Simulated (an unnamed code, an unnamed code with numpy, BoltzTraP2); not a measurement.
# What limits the mobility in Ca2SeO (invented, started as alpha-NaFeO2)

Wanted: Fröhlich constants, polaron energies and a first estimate of mobilities in Ca2SeO (invented, started as alpha-NaFeO2). The cell was relaxed beforehand at this level; its volume lies 7.1 % under that of the starting entry.

Calculated with the unnamed code; DFT LDA, scalar-relativistic, plane waves, PAW.

### Step 1. Set-up

It takes space group R-3m (No. 166, trigonal). Conventional cell: a = 3.679 Å, b = 3.679 Å, c = 18.513 Å, α = 90.00°, β = 90.00°, γ = 120.00°. Nearest to O lie 6 Ca at 2.48 Å. Nearest to Se lie 6 Ca at 2.79 Å. Nearest to Ca lie 3 O at 2.48 Å and 3 Se at 2.79 Å. Farther neighbours and most contacts between anions are not listed.

### Step 2. Tighter thresholds

The runs that follow take small differences, which need a base closer to rest than an ordinary relaxation gives.

input.yaml reads:

```yaml
crystal:
  lattice:
    - [1.8393854652, 1.0619696935, 6.1708933551]
    - [-1.8393854652, 1.0619696935, 6.1708933551]
    - [0.0, -2.123939387, 6.1708933551]
  atoms:
    - { symbol: O, position: [1.0, 0.0, 0.0] }
    - { symbol: Se, position: [0.5, 0.5, 0.5] }
    - { symbol: Ca, position: [0.2644987009, 0.2644987009, 0.2644987009] }
    - { symbol: Ca, position: [0.7355012991, 0.7355012991, 0.7355012991] }
kpoints:
  mp_grid: { grid: [9, 9, 9] }
hamiltonian:
  xc: lda
scf:
  occupations: { method: fixed }
output:
  forces: true
  stress: true
  eigenvalues: true
relax:
  adjacent_minimum: "off"
  f_tol: 0.001
  max_steps: 60
  cell: { stress_tol: 0.01 }
```

The run is started by

```sh
dft run input.yaml --threads 2 --pin off --max-ram 5120MiB --backend cpu --events-out ev --progress --plain --runs-dir out
```

Numbers of over 12 decimals in the logs are rounded to 6 here.

The program printed:

```text
[...]
cell:  # Å, volume = 72.3202 Å³
    - [1.839303, 1.061922, 6.171097]
    - [-1.839303, 1.061922, 6.171097]
    - [0, -2.123844, 6.171097]
  atoms:
    - { symbol: O, position: [1.0, -5.551115123125783e-17, 0.0] }
    - { symbol: Se, position: [0.5, 0.5, 0.5] }
    - { symbol: Ca, position: [0.264504, 0.264504, 0.264504] }
    - { symbol: Ca, position: [0.735496, 0.735496, 0.735496] }
[key lines of the parts left out:]
SCF converged after 7 iterations
Free energy (F): -9490.922358 eV
Fermi energy:    9.153550 eV
P = ⅓ Tr σ = -0.0016 GPa (-0.016 kbar)
```

It took 18 s on 2 threads of Arm Neoverse V2, shared host; peak memory 0.43 GiB.

Little changed from the start: no atom moved by 0.005 Å and no cell edge by 0.1 %.

This step gave:

```
free energy                         : -9490.9224 eV
pressure                            : -0.001642 GPa
energy per atom                     : -2372.7306 eV
volume per atom                     : 18.08 Å³
VBM k                               : 0, 0, 0
CBM k                               : 0.1111, -0.4444, -0.4444
gap on the ground-state mesh        : 1.327 eV
direct gap on the ground-state mesh : 2.198 eV
```

### Step 3. Effective masses

Central differences along 13 directions give the curvature at each extremum. Two step lengths are used, which the caption names.

input.yaml reads:

```yaml
crystal:
  lattice:
    - [1.8393031759, 1.0619221837, 6.1710973549]
    - [-1.8393031759, 1.0619221837, 6.1710973549]
    - [0.0, -2.1238443674, 6.1710973549]
  atoms:
    - { symbol: O, position: [1.0, 0.0, 0.0] }
    - { symbol: Se, position: [0.5, 0.5, 0.5] }
    - { symbol: Ca, position: [0.2645036892, 0.2645036892, 0.2645036892] }
    - { symbol: Ca, position: [0.7354963108, 0.7354963108, 0.7354963108] }
kpoints:
  mp_grid: { grid: [9, 9, 9] }
hamiltonian:
  xc: lda
scf:
  occupations: { method: gaussian, width: 0.01 }
  n_extra_bands: 10
output:
  eigenvalues: true
  eigenstates:
    kpoints:
      - [0.0, -0.5, -0.5]
      - [0.002341874, -0.502341874, -0.5]
      - [0.001352081, -0.498647919, -0.502704163]
      - [0.007857285, -0.492142715, -0.492142715]
      - [0.002612021, -0.500699889, -0.501912132]
      - [0.000699889, -0.502612021, -0.498087868]
      - [0.007211894, -0.496100015, -0.49444406]
      - [-0.003899985, -0.507211894, -0.50555594]
      [... 151 more points cut here ...]
checkpoint:
  read: start.run
  write: ck
  compress: false
  write_wavefunctions: false
  write_every: 100000
```

The program printed:

```text
[...]
Crystal: 4 atoms, lattice volume = 72.320 Å³
Basis set: ecut = 420 eV, 1413 PW (Γ), FFT grids on a1−a3, a2−a3, a3
Bands: 31, of which v1, the nominal top of the filled ones, is band 21 counted from 1 (20 counted from 0)
Symmetry: 12 space group operations
[...]
k-points: 85 of 729
[...]
--- Band table (eV; the first three rows and the last of 85) ---
  k-point 0: bands = [... 17 lower, 6.1029, 7.7900, 9.1535, 9.1535, 11.3515, 12.6517, 12.6517, 12.9494, ... 6 higher]
  k-point 1: bands = [... 17 lower, 6.1175, 7.6341, 8.4439, 8.9811, 11.6596, 12.4467, 12.9632, 13.2267, ... 6 higher]
  k-point 2: bands = [... 17 lower, 6.1476, 7.1216, 7.4611, 8.6329, 12.0015, 12.2820, 13.4619, 13.5687, ... 6 higher]
  k-point 84: bands = [... 17 lower, 6.1737, 6.6379, 8.3650, 8.8081, 11.9682, 12.7676, 13.2320, 13.2953, ... 6 higher]
[key lines of the parts left out:]
SCF converged after 7 iterations
Free energy (F): -9490.922358 eV
Fermi energy:    9.816872 eV
```

The job ended after 10 s (2 threads; peak memory 0.42 GiB; 20 s of CPU time).

This step gave:

| Property | Result |
| --- | --- |
| gap | 1.283 eV |
| least direct gap at the extrema | 2.198 eV |

Principal masses from central differences at 0.008 and 0.03 1/Å; none where several bands meet, where no mass tensor could be fitted or where the gap at the point is too small for a parabola. Band extrema:

| band | point | k1 | k2 | k3 | valleys in the zone | degeneracy | E - E_VBM (eV) | direct gap there (eV) | m1 (m_e) | m2 (m_e) | m3 (m_e) | DOS mass of one valley (m_e) | conductivity mass (m_e) | non-parabolicity (1/eV) |
| --- | --- | --- | --- | --- | --- | --- | --- | --- | --- | --- | --- | --- | --- | --- |
| conduction | F | 0 | -0.5 | -0.5 | 3 | 1 | 1.283 | 2.242 | 0.269 | 0.373 | 1.53 | 0.536 | 0.426 | - |
| conduction | Γ | 0 | 0 | 0 | 1 | 1 | 2.198 | 2.198 | 0.293 | 0.485 | 0.485 | 0.41 | 0.398 | - |
| valence | Γ | 0 | 0 | 0 | 1 | 2 | 0 | 2.198 | - | - | - | - | - | - |

The refined gap is 1.283 eV, 44 meV under the value on the ground-state mesh, which misses an extremum.

### Step 4. Deformation potentials

Levels of different cells share no zero. Differences between bands need none; single edges are taken against a deep semicore band.

This step: DFT LDA, scalar-relativistic, plane waves, PAW (unnamed code with numpy post-processing).

Numbers from this step:

```yaml
modulus_for_uniform_scaling_voigt: 80.4 GPa
conduction_volume_potential: 1.889 eV, from the deepest semicore band
valence_volume_potential: -1.349 eV, from the deepest semicore band
longitudinal_constants: 131.3, 131.3, 145.1 GPa, along x, y and z of the run's Cartesian frame, ions relaxed
effective_acoustic_potentials: 2.04, 3.81 eV, electrons and holes, as the scattering model takes them: the volume part, with a shear part where a uniaxial potential or b and d were obtained; below cubic symmetry the r.m.s. over the strain directions that were run, each counted once
bulk_modulus: 80.4 GPa
volume_deformation_potential_of_the_gap: 3.238 eV, dE_gap/dlnV
pressure_coefficient_of_the_gap: -41 meV/GPa
```

Central differences at +-0.005; hydro per unit volume strain; mean over a degenerate set; potential at the nuclei: smooth potential under a Gaussian of 0.2 Å, mean over atoms; neither reference gives absolute potentials. Deformation, by row:

| strain | band | point | kx (Å⁻¹) | ky (Å⁻¹) | kz (Å⁻¹) | dE/d(strain), from the electrostatic potential at the nuclei (eV) | the same from the deepest semicore band (eV) | lowest branch less the mean (eV) | highest branch less the mean (eV) |
| --- | --- | --- | --- | --- | --- | --- | --- | --- | --- |
| hydro | conduction | F | 0.854 | 0.493 | -0.339 | - | 1.889 | - | - |
| hydro | valence | Γ | 0 | 0 | 0 | - | -1.349 | 0 | 0 |
| xx | conduction | F | 0.854 | 0.493 | -0.339 | - | 3.424 | - | - |
| xx | conduction | F | 0 | -0.986 | -0.339 | - | 1.095 | - | - |
| xx | valence | Γ | 0 | 0 | 0 | - | -3.186 | -3.672 | 3.672 |
| zz | conduction | F | 0.854 | 0.493 | -0.339 | - | 0.369 | - | - |
| zz | valence | Γ | 0 | 0 | 0 | - | 2.324 | 0 | 0 |

One per cent more volume, by uniform scaling, moves the gap of 1.28 eV by +32 meV.

### Step 5. Zone-centre phonons and dielectric response

The response to fields and displacements at Γ gives ε∞, the Born charges and the optical modes.

This step: DFT LDA, scalar-relativistic, plane waves, PAW (unnamed code).

input.yaml, the sections that differ from step 3:

```yaml
scf:
  occupations: { method: fixed }
output:
  eigenvalues: true
phonons:
  method: dfpt
  dielectric: true
  rigid_motions: translations
# crystal, kpoints, hamiltonian: as in step 3
# checkpoint: removed
```

The program printed:

```text
[...]
Crystal: 4 atoms, lattice volume = 72.320 Å³
Basis set: ecut = 420 eV, 1413 PW (Γ), exchange–correlation on 90×90×90 points (8 copies of the dense FFT grid, shifted against one another)
Bands: 26, of which v1, the nominal top of the filled ones, is band 21 counted from 1 (20 counted from 0)
Symmetry: 12 space group operations
k-points: 205 of 729 (irreducible under 2 space group operations, time reversal used)
[...]
optical modes at Γ + LO–TO along q̂ = [1.0000, 0.0000, 0.0000]:
      ω (cm⁻¹)  modes    IR ((D/Å)²/amu)
[...]
optical modes at Γ + LO–TO along q̂ = [0.0000, 1.0000, 0.0000]:
      ω (cm⁻¹)  modes    IR ((D/Å)²/amu)
[...]
optical modes at Γ + LO–TO along q̂ = [0.0000, 0.0000, 1.0000]:
      ω (cm⁻¹)  modes    IR ((D/Å)²/amu)
[...]
202.43      2            32.0959
        260.90      1             0.7512
        310.66      1             0.0000
        439.14      1            19.8735
[key lines of the parts left out:]
SCF converged after 9 iterations
Free energy (F): -9490.922359 eV
Fermi energy:    9.153548 eV
```

Run time: 5.9 min. Hardware: 2 threads; peak memory 1.7 GiB.

Numbers from this step:

```
CBM k       : 0.4444, 0.4444, -0.1111
point group : -3m
```

ε∞:

```
5.69 0.00 0.00
0.00 5.69 0.00
0.00 0.00 5.24
```

ε₀ (ions relaxed, fixed cell):

```
18.67  0.00  0.00
 0.00 18.67  0.00
 0.00  0.00 14.65
```

Born charge (rows field, columns displacement) (e), principal values of the symmetric part by kind of site:

| atom | atoms with these values | low | middle | high | mean |
| --- | --- | --- | --- | --- | --- |
| O1 | 1 | -2.88 | -2.59 | -2.59 | -2.69 |
| Se2 | 1 | -2.16 | -2.16 | -2.14 | -2.16 |
| Ca3 | 2 | 2.38 | 2.38 | 2.51 | 2.42 |

In full for O1:

```
-2.59  0.00  0.00
 0.00 -2.59  0.00
 0.00  0.00 -2.88
```

No LO-TO term; unit eigenvectors of the mass-weighted matrix. Modes at Γ, with each element's share of the kinetic energy:

| mode | frequency (cm⁻¹) | symmetry | O % | Se % | Ca % |
| --- | --- | --- | --- | --- | --- |
| 1 | 0.0 | - | 9 | 45 | 46 |
| 2 | 0.0 | - | 9 | 45 | 46 |
| 3 | 0.0 | - | 9 | 45 | 46 |
| 4 | 163.6 | Eg | 0 | 0 | 100 |
| 5 | 163.6 | Eg | 0 | 0 | 100 |
| 6 | 176.8 | Eu | 13 | 54 | 33 |
| 7 | 176.8 | Eu | 13 | 54 | 33 |
| 8 | 202.4 | Eu | 78 | 0 | 21 |
| 9 | 202.4 | Eu | 78 | 0 | 21 |
| 10 | 221.4 | A2u | 2 | 45 | 53 |
| 11 | 309.5 | - | 89 | 10 | 1 |
| 12 | 310.7 | - | 0 | 0 | 100 |

Displacements in mode 4 (163.6 cm⁻¹), the largest set to 1:
```
O1   0.00  0.00  0.00
Se2  0.00  0.00  0.00
Ca3 -0.11 -1.00  0.00
Ca4  0.11  1.00  0.00
```

Displacements in mode 12 (310.7 cm⁻¹), the largest set to 1:
```
O1   0.00  0.00  0.00
Se2  0.00  0.00  0.00
Ca3  0.00  0.00 -1.00
Ca4  0.00  0.00  1.00
```

The ions raise the dielectric constant from 5.54 to 17.3, as means over the axes. At Γ itself the modes leave out the LO-TO term; with it the longitudinal polar modes lie above their transverse partners.

### Step 6. Models fed with these numbers

The masses and dielectric data now enter closed formulas: Feynman's polaron for polar coupling, and, with the potentials and the stiffness, relaxation times for acoustic, polar and impurity scattering.

This step: DFT LDA, scalar-relativistic, plane waves, PAW (unnamed code with numpy post-processing).

Numbers from this step:

```yaml
electron_hydrogenic_level: 19.3 meV, effective-mass donor or acceptor, conductivity mass and static constant
electron_bohr_radius: 21.5 Å
hole_hydrogenic_level: 34.5 meV, effective-mass donor or acceptor, conductivity mass and static constant
hole_bohr_radius: 12 Å
froehlich_estimate_of_the_gap_shift: -161.8 meV, zero-point, weak-coupling estimate
wannier_exciton_binding: 121, 12.4 meV, with eps_inf and with eps_static
```

Parabolic valleys; elastic rates added, polar scattering with in-scattering (Rode's ladder). Electrons at 300 K, model:

| n = N_ionised (cm^-3) | mobility (cm²/Vs) | \|S\| (uV/K) | conductivity (S/cm) | power factor (uW/cm K²) |
| --- | --- | --- | --- | --- |
| 1.00e15 | 92.3 | 1053 | 0.0148 | 0.0164 |
| 1.00e16 | 91.9 | 855 | 0.147 | 0.108 |
| 1.00e17 | 89.7 | 658 | 1.44 | 0.621 |
| 1.00e18 | 80.8 | 464 | 12.9 | 2.79 |
| 1.00e19 | 64.7 | 277 | 104 | 7.96 |
| 1.00e20 | 52.2 | 121 | 837 | 12.2 |

Parabolic valleys; elastic rates added, polar scattering with in-scattering (Rode's ladder). Holes at 300 K, model:

| n = N_ionised (cm^-3) | mobility (cm²/Vs) | \|S\| (uV/K) | conductivity (S/cm) | power factor (uW/cm K²) |
| --- | --- | --- | --- | --- |
| 1.00e15 | 40 | 1074 | 0.00641 | 0.00738 |
| 1.00e16 | 39.9 | 875 | 0.0639 | 0.049 |
| 1.00e17 | 39.2 | 678 | 0.628 | 0.289 |
| 1.00e18 | 36.1 | 484 | 5.79 | 1.36 |
| 1.00e19 | 29.4 | 296 | 47.2 | 4.13 |
| 1.00e20 | 23.1 | 134 | 370 | 6.65 |

Isotropic Froehlich model, one effective LO mode; binding, v, w, mass and radius near 0 K, while the mobility takes v and w at 300 K. Polarons, by row:

| carrier | Froehlich alpha | alpha hw (meV) | Feynman binding energy (meV) | v | w | model mass v²/w² (band masses) | radius (Å) | Hellwarth mobility at 300 K (cm²/Vs) |
| --- | --- | --- | --- | --- | --- | --- | --- | --- |
| electron | 1.52 | 72.2 | 74 | 3.13 | 2.74 | 1.3 | 24.9 | 44.5 |
| hole | 1.89 | 89.6 | 92.4 | 3.18 | 2.69 | 1.4 | 17.9 | 18.4 |

300 K, model. The mobility by carriers; values in cm²/Vs:

| carriers (cm^-3) | electron, mobility | hole, mobility |
| --- | --- | --- |
| 1.0e15 | 92.3 | 40 |
| 1.0e16 | 91.9 | 39.9 |
| 1.0e17 | 89.7 | 39.2 |
| 1.0e18 | 80.8 | 36.1 |
| 1.0e19 | 64.7 | 29.4 |
| 1.0e20 | 52.2 | 23.1 |

Models at n = N_ionised = 1e16 cm^-3; no intervalley or optical deformation scattering. The electron mobility by temperature; values in cm²/Vs:

| temperature (K) | Hellwarth polaron | acoustic | polar optical | impurity | total |
| --- | --- | --- | --- | --- | --- |
| 100 | 814 | 62000 | 5440 | 27400 | 3730 |
| 150 | 180 | 33800 | 795 | 44400 | 737 |
| 200 | 88.2 | 21900 | 281 | 63200 | 272 |
| 300 | 44.5 | 11900 | 93.1 | 1.0e5 | 91.9 |
| 400 | 31.9 | 7750 | 53.5 | 1.5e5 | 53 |
| 500 | 26 | 5550 | 38.9 | 2.0e5 | 38.6 |
| 700 | 20.3 | 3350 | 27.6 | 3.1e5 | 27.3 |

Models at n = N_ionised = 1e16 cm^-3; no intervalley or optical deformation scattering. The hole mobility by temperature; values in cm²/Vs:

| temperature (K) | Hellwarth polaron | acoustic | polar optical | impurity | total |
| --- | --- | --- | --- | --- | --- |
| 100 | 336 | 5200 | 2450 | 17700 | 1330 |
| 150 | 74.2 | 2830 | 357 | 29000 | 301 |
| 200 | 36.3 | 1840 | 126 | 41500 | 115 |
| 300 | 18.4 | 1000 | 41.9 | 69200 | 39.9 |
| 400 | 13.2 | 651 | 24 | 1.0e5 | 23.1 |
| 500 | 10.9 | 466 | 17.5 | 1.3e5 | 16.8 |
| 700 | 8.58 | 281 | 12.4 | 2.1e5 | 11.8 |

Formulas: α = (e²/4πε₀ħ)(1/ε∞ − 1/ε₀)√(m/2ħω) with the density-of-states mass of one valley; Feynman's variational v and w at temperature (Ōsaka), with Hellwarth's mobility on the conductivity mass; acoustic rate ∝ D² kT g(E)/C; Brooks–Herring impurities; elastic rates added at each energy, and the polar term solved with its in-scattering on Rode's ladder of energies E ± ħω; hydrogenic level 13.6 eV · m/ε₀² on the conductivity mass. The relaxation-time rows were computed again from the same inputs, since a first pass had left out the in-scattering and read low.

The models took:

| Quantity | Value |
| --- | --- |
| masses from | DFT LDA, scalar-relativistic, plane waves, PAW  |
| coupling from | DFT LDA, scalar-relativistic, plane waves, PAW  |
| ε∞ | 5.541  |
| ε static | 17.33  |
| LO energy | 47.48 meV, effective (Hellwarth-Biaggio B) |
| longitudinal modulus | 135.9 GPa |
| potential reference | deepest semicore band  |
| electron DOS mass | 0.536 m_e, one valley and band |
| electron conductivity mass | 0.426 m_e |
| electron valleys or bands | 3  |
| electron deformation potential | 2.04 eV (0.5 at least) |
| hole DOS mass | 0.825 m_e, one valley and band |
| hole conductivity mass | 0.762 m_e |
| hole valleys or bands | 2  |
| hole deformation potential | 3.81 eV (0.5 at least) |

### Step 7. Summary of results

```json
{
 "electron polaron": "α = 1.52, binding 74 meV, Hellwarth mobility (polar modes) 44.5 cm²/Vs at 300 K",
 "hole polaron": "α = 1.89, binding 92.4 meV, Hellwarth mobility (polar modes) 18.4 cm²/Vs at 300 K",
 "electron mobility, model, 300 K, 1e17 cm⁻³": "89.7 cm²/Vs",
 "hole mobility, model, 300 K, 1e17 cm⁻³": "39.2 cm²/Vs",
 "electron hydrogenic level": "19.3 meV, effective-mass donor or acceptor, conductivity mass and static constant",
 "electron bohr radius": "21.5 Å",
 "hole hydrogenic level": "34.5 meV, effective-mass donor or acceptor, conductivity mass and static constant",
 "hole bohr radius": "12 Å",
 "Fröhlich estimate of the gap shift": "-161.8 meV, zero-point, weak-coupling estimate",
 "Wannier exciton binding": "121, 12.4 meV, with eps_inf and with eps_static"
}
```

The relaxation-time mobilities include in-scattering, computed again from the inputs after a first pass without it. Both carriers couple with intermediate strength, and form large polarons of raised mass. The continuum model cannot tell whether a carrier traps itself on a few atoms, as holes do in many halides and oxides. Two models stand side by side: the polaron model dresses the carrier and counts polar modes alone, while the relaxation-time model keeps the bare mass and adds acoustic and impurity scattering, so their mobilities need not agree. Hellwarth's formula also reads low where kT is well under the phonon energy, by about 3kT/2ħω. For electrons at 300 K and 1e16 cm⁻³ the polar optical scattering limits the model's mobility. For holes at 300 K and 1e16 cm⁻³ the polar optical scattering limits the model's mobility. The masses differ strongly by direction, which one averaged mobility hides. These are closed-form models on parabolic, isotropic bands, good for trends. They leave out intervalley, optical deformation and piezoelectric scattering, so where polar coupling is weak the mobilities can be several times too high, for holes up to ten times. Semilocal functionals usually give gaps that are too small, and light masses that are too light along with them. Spin–orbit coupling is left out, which can shift and split bands of the heavier elements. The structure was built on a prototype and is not known to exist; its stability against other structures was not tested.

[Launcher and loader lines and one remark on files are left out of these logs.]

[Logs are printed without paths, hosts, clocks, repeated set-up lines and the standing remarks that a program may print on its own settings, such as how far it seeks lower states.]

[Hosts, paths, dates, database ids (printed as entryN), source tags and the programs' standing remarks are cut or masked in the printed files.]
